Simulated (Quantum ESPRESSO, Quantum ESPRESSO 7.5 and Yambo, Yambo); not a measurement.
## Quasiparticle gap of OsBrCl (1T monolayer (Janus)) in Yambo

Aim: the G0W0 gap of OsBrCl (1T monolayer (Janus)) on PBE with spin-orbit coupling, step by step.

Program: Quantum ESPRESSO 7.5 and Yambo 5.3.0. Level of theory: PBE and many-body steps on it, plane waves. Results are calculated unless marked as measured.

This is a report of a sequence of runs, with most program output left out.

**1. The starting structure**

The cell holds 3 atoms: 1 Os, 1 Cl and 1 Br. Its edges and angles: a = 3.748 Å, b = 3.748 Å, c = 15.000 Å, α = 90.0°, β = 90.0°, γ = 120.0°. Vacuum lies along c.

The structure was relaxed with PBE. The runs that relaxed it are not among those shown.

**2. Ground state**

This step: Quantum ESPRESSO 7.5; DFT, PBE with spin-orbit coupling, plane waves, norm-conserving pseudopotentials.

The ground-state density comes first.

The input, pw.in:

```
&control
  calculation = 'scf'
  prefix = 'x'
  outdir = 'o'
  pseudo_dir = 'pseudo'
/
&system
  ibrav = 0
  nat = 3
  ntyp = 3
  ecutwfc = 76.0
  nbnd = 50
  force_symmorphic = .true.
  noncolin = .true.
  lspinorb = .true.
/
&electrons
  conv_thr = 1e-10
  electron_maxstep = 80
  mixing_beta = 0.5
/
ATOMIC_SPECIES
  Os 190.23 Os.upf
  Cl 35.45 Cl.upf
  Br 79.904 Br.upf
CELL_PARAMETERS angstrom
  3.7482844568 -0.0000000002 0.0000000000
  -1.8741422282 3.2461095603 0.0000000000
  0.0000000000 0.0000000000 15.0000000000
ATOMIC_POSITIONS crystal
  Os 0.0000000000 0.0000000000 0.5012446120
  Cl 0.3333333333 0.6666666667 0.5801311810
  Br 0.6666666667 0.3333333333 0.4186242070
K_POINTS automatic
  9 9 1 0 0 0
```

Started as:

```console
$ OMP_NUM_THREADS=1 mpirun -n 4 pw.x -nk 4 -in pw.in > pw.out
```

Run time: 1.8 min. Hardware: 4 MPI ranks of Arm Neoverse V1, shared host; peak memory 1.6 GiB.

This step gave:

| Quantity | Value |
| --- | --- |
| total energy | -6887.0224 eV |
| gap | 1.205 eV |
| k of the valence top | 0, 0.2222, 0 |
| k of the conduction bottom | 0, 0.2222, 0 |
| least direct gap | 1.205 eV |

The gap is direct, at (0.000, 0.222, 0.000).

**3. Bands along the symmetry lines**

The cheap functional maps the bands first; the places of the edges decide which points the dearer methods must see.

The input, pw.in:

```
&control
  calculation = 'bands'
  prefix = 'x'
  outdir = 'o'
  pseudo_dir = 'pseudo'
/
&system
  ibrav = 0
  nat = 3
  ntyp = 3
  ecutwfc = 76.0
  nbnd = 52
  force_symmorphic = .true.
  noncolin = .true.
  lspinorb = .true.
/
&electrons
  conv_thr = 1e-9
  electron_maxstep = 80
  diago_full_acc = .true.
  diago_thr_init = 5e-6
/
ATOMIC_SPECIES
  Os 190.23 Os.upf
  Cl 35.45 Cl.upf
  Br 79.904 Br.upf
CELL_PARAMETERS angstrom
  3.7482844568 -0.0000000002 0.0000000000
  -1.8741422282 3.2461095603 0.0000000000
  0.0000000000 0.0000000000 15.0000000000
ATOMIC_POSITIONS crystal
  Os 0.0000000000 0.0000000000 0.5012446120
  Cl 0.3333333333 0.6666666667 0.5801311810
  Br 0.6666666667 0.3333333333 0.4186242070
K_POINTS crystal
  25
  0.00000000 0.00000000 0.00000000 1
  0.06250000 0.00000000 0.00000000 1
  0.12500000 0.00000000 0.00000000 1
  0.18750000 0.00000000 0.00000000 1
  0.25000000 0.00000000 0.00000000 1
  0.31250000 0.00000000 0.00000000 1
  0.37500000 0.00000000 0.00000000 1
  0.43750000 0.00000000 0.00000000 1
  0.50000000 0.00000000 0.00000000 1
  0.47916667 0.04166667 0.00000000 1
  0.45833333 0.08333333 0.00000000 1
  0.43750000 0.12500000 0.00000000 1
  0.41666666 0.16666666 0.00000000 1
  0.39583333 0.20833333 0.00000000 1
  0.37500000 0.25000000 0.00000000 1
  0.35416666 0.29166666 0.00000000 1
  0.33333333 0.33333333 0.00000000 1
  0.29166666 0.29166666 0.00000000 1
  0.25000000 0.25000000 0.00000000 1
  0.20833333 0.20833333 0.00000000 1
  0.16666666 0.16666666 0.00000000 1
  0.12500000 0.12500000 0.00000000 1
  0.08333333 0.08333333 0.00000000 1
  0.04166667 0.04166667 0.00000000 1
  0.00000000 0.00000000 0.00000000 1
```

Elapsed: 72 s, on 4 MPI ranks; peak memory 0.98 GiB.

This step gave:

```yaml
gap: 1.212 eV
k_of_the_valence_top: 0.125, 0.125, 0
k_of_the_conduction_bottom: 0.25, 0, 0
least_direct_gap: 1.218 eV
```

The gap is 1.212 eV, +0.007 eV from the run before at this level.

The electronic bands at the labelled points (eV, zero at the top of the highest filled band):

```tsv
point	band 37	band 38	band 39	band 40	band 41	band 42	band 43	band 44
Γ	-1.51	-1.51	-0.34	-0.34	2.09	2.09	2.28	2.28
halfway	-0.85	-0.85	-0.04	-0.01	1.21	1.24	1.84	1.88
M	-0.88	-0.88	-0.44	-0.44	1.98	1.98	2.18	2.18
halfway	-0.87	-0.79	-0.37	-0.28	1.64	1.73	1.94	2.01
K	-0.73	-0.61	-0.20	-0.07	1.48	1.62	1.74	1.82
halfway	-0.93	-0.81	-0.13	-0.09	1.36	1.42	1.50	1.52
Γ	-1.51	-1.51	-0.34	-0.34	2.09	2.09	2.28	2.28
```

**4. Empty states on the mesh, 6×6×1 mesh, 238 bands**

The sums over transitions need many empty states on a uniform mesh; this step solves for them.

The input, pw.in:

```
&control
  calculation = 'nscf'
  prefix = 'x'
  outdir = 'o'
  pseudo_dir = 'pseudo'
/
&system
  ibrav = 0
  nat = 3
  ntyp = 3
  ecutwfc = 76.0
  nbnd = 238
  force_symmorphic = .true.
  noncolin = .true.
  lspinorb = .true.
/
&electrons
  conv_thr = 1e-9
  electron_maxstep = 80
  diago_full_acc = .true.
  diago_thr_init = 5e-6
/
ATOMIC_SPECIES
  Os 190.23 Os.upf
  Cl 35.45 Cl.upf
  Br 79.904 Br.upf
CELL_PARAMETERS angstrom
  3.7482844568 -0.0000000002 0.0000000000
  -1.8741422282 3.2461095603 0.0000000000
  0.0000000000 0.0000000000 15.0000000000
ATOMIC_POSITIONS crystal
  Os 0.0000000000 0.0000000000 0.5012446120
  Cl 0.3333333333 0.6666666667 0.5801311810
  Br 0.6666666667 0.3333333333 0.4186242070
K_POINTS automatic
  6 6 1 0 0 0
```

Run time: 3.6 min. Hardware: 4 MPI ranks; peak memory 2.5 GiB; 14 min of CPU time.

Numbers from this step:

```yaml
gap: 1.388 eV
k_of_the_valence_top: 0, 0.1667, 0
k_of_the_conduction_bottom: 0, 0.1667, 0
least_direct_gap: 1.388 eV
k_points_computed: 7
lowest_point_of_the_top_converged_band_above_the_valence_top: 37.06 eV
```

On this mesh the gap is 1.388 eV. The earlier step found 1.205 eV, so this mesh misses an edge.

**5. Conversion and set-up**

This step: Yambo 5.3.0; conversion and set-up on PBE with spin-orbit coupling, plane waves, norm-conserving pseudopotentials.

The states are converted to the many-body program's format and the q mesh is built.

Started as:

```console
$ (cd o/x.save; p2y > p2y.log; mv SAVE ../..); yambo > setup.log
```

**6. Screening and self-energy, 6×6×1 mesh, 238 bands, screening to 108.8 eV**

G0W0 replaces the xc potential by the self-energy, built once from these orbitals. Only a window of levels is corrected, while the sums run over the empty bands that the input names.

This step: G0W0 on PBE with spin-orbit coupling, plane waves, norm-conserving pseudopotentials.

The input, gw3.in:

```
HF_and_locXC
gw0
dyson
ppa
em1d
rim_cut
rim_w
RandQpts= 3000000
RandGvec= 100 RL
CUTGeo= "slab z"
RandGvecW= 9 RL
EXXRLvcs= 76 Ry
VXCRLvcs= 304 Ry
Chimod= "HARTREE"
% BndsRnXp
 1 | 238 |
%
NGsBlkXp= 8 Ry
% LongDrXp
 1 | 1 | 0 |
%
% GbndRnge
 1 | 238 |
%
DysSolver= "n"
ExtendOut
PPAPntXp= 27.21138 eV
% QPkrange
 2 | 2 | 37 | 44 |
 1 | 1 | 37 | 44 |
%
```

Started as:

```console
$ OMP_NUM_THREADS=1 mpirun -n 4 yambo -F gw3.in -J gw3 -C gw3 > gw3.log
```

Numbers from this step:

| Item | Value |
| --- | --- |
| G0W0 gap on the points computed | 2.799 eV |
| starting gap on the mesh | 1.388 eV |
| k of the valence top | 0, 0.1667, 0 |
| k of the conduction bottom | 0, 0.1667, 0 |
| least direct G0W0 gap on the computed points | 2.799 eV |
| Z at the valence top | 0.7685 |
| Z at the conduction bottom | 0.7814 |

The gap on the mesh goes from 1.39 eV to 2.80 eV, a correction of +1.41 eV. The start differs from the 1.20 eV found before because the two sample other k points.

Limits: finite bands, cutoff and mesh; d states lean on the start. v1 is the top filled band, c1 the lowest empty one. The levels before and after the correction (eV, zero at the valence-band top of each column):

```tsv
	conduction bottom	valence top
Kohn-Sham	1.39	0.00
G0W0	2.80	0.00
```

```tsv
	level	energy (eV)
Kohn-Sham	(0 0.167 0) v4	-1.061
Kohn-Sham	(0 0.167 0) v3	-1.050
Kohn-Sham	(0 0.167 0) v2	-0.048
Kohn-Sham	(0 0.167 0) v1	0.000
Kohn-Sham	(0 0.167 0) c1	1.388
Kohn-Sham	(0 0.167 0) c2	1.423
Kohn-Sham	(0 0.167 0) c3	1.981
Kohn-Sham	(0 0.167 0) c4	2.005
G0W0	(0 0.167 0) v4	-0.982
G0W0	(0 0.167 0) v3	-0.990
G0W0	(0 0.167 0) v2	-0.016
G0W0	(0 0.167 0) v1	0.000
G0W0	(0 0.167 0) c1	2.799
G0W0	(0 0.167 0) c2	2.811
G0W0	(0 0.167 0) c3	3.461
G0W0	(0 0.167 0) c4	3.479
```

**7. Where the time went**

Times are wall times on the hardware named with each run, good to a factor of about two.

```tsv
step	time	memory (GiB)
ground state	1.8 min	1.6
bands along the symmetry lines	72 s	0.98
empty states on the mesh	3.6 min	2.5
```

**8. Summary of results**

```json
{
 "PBE gap": "1.20 eV, direct",
 "G0W0 gap on the mesh": "2.80 eV",
 "G0W0 gap over the zone (rigid shift)": "2.62 eV",
 "GW settings": "6×6×1 mesh, 238 bands, screening to 108.8 eV, Godby-Needs plasmon pole",
 "known limits": "not at the basis limit; d states lean on the start"
}
```

In words: G0W0 moves the gap on the mesh from 1.39 eV to 2.80 eV (+1.41 eV), with Z of 0.77 and 0.78 at the edges. The mesh misses the band edges by 0.18 eV in all; a rigid shift gives 2.62 eV for the zone. Only 2 of the mesh's irreducible points were corrected, so a valley elsewhere could overtake. The dearest step here is «screening and self-energy». Bands and cutoff are finite, so the gap is not at the basis limit. The miss can reach some tenths of an eV and take either sign; the mesh is an error of its own. In the G0W0 run levels were corrected at 2 k points alone, so a gap called «on the mesh» is the least over those, and an edge elsewhere would be missed. A denser mesh or path gives a starting gap of 1.20 eV: the GW mesh misses a band edge, so its gaps are not the fundamental one. With d states at the gap, one-shot GW leans hard on its start.

[Paths, hosts, dates, memory and timing lines, banners, echoed tables and standing remarks are left out of the program output.]

[Logs are printed without paths, hosts, clocks, repeated set-up lines and the standing remarks that a program may print on its own settings, such as how far it seeks lower states.]

[Runs of the session that timed out or met a known fault of the program may be left out.]

[Hosts, paths, dates, database ids (printed as entryN), source tags and the programs' standing remarks are cut or masked in the printed files.]
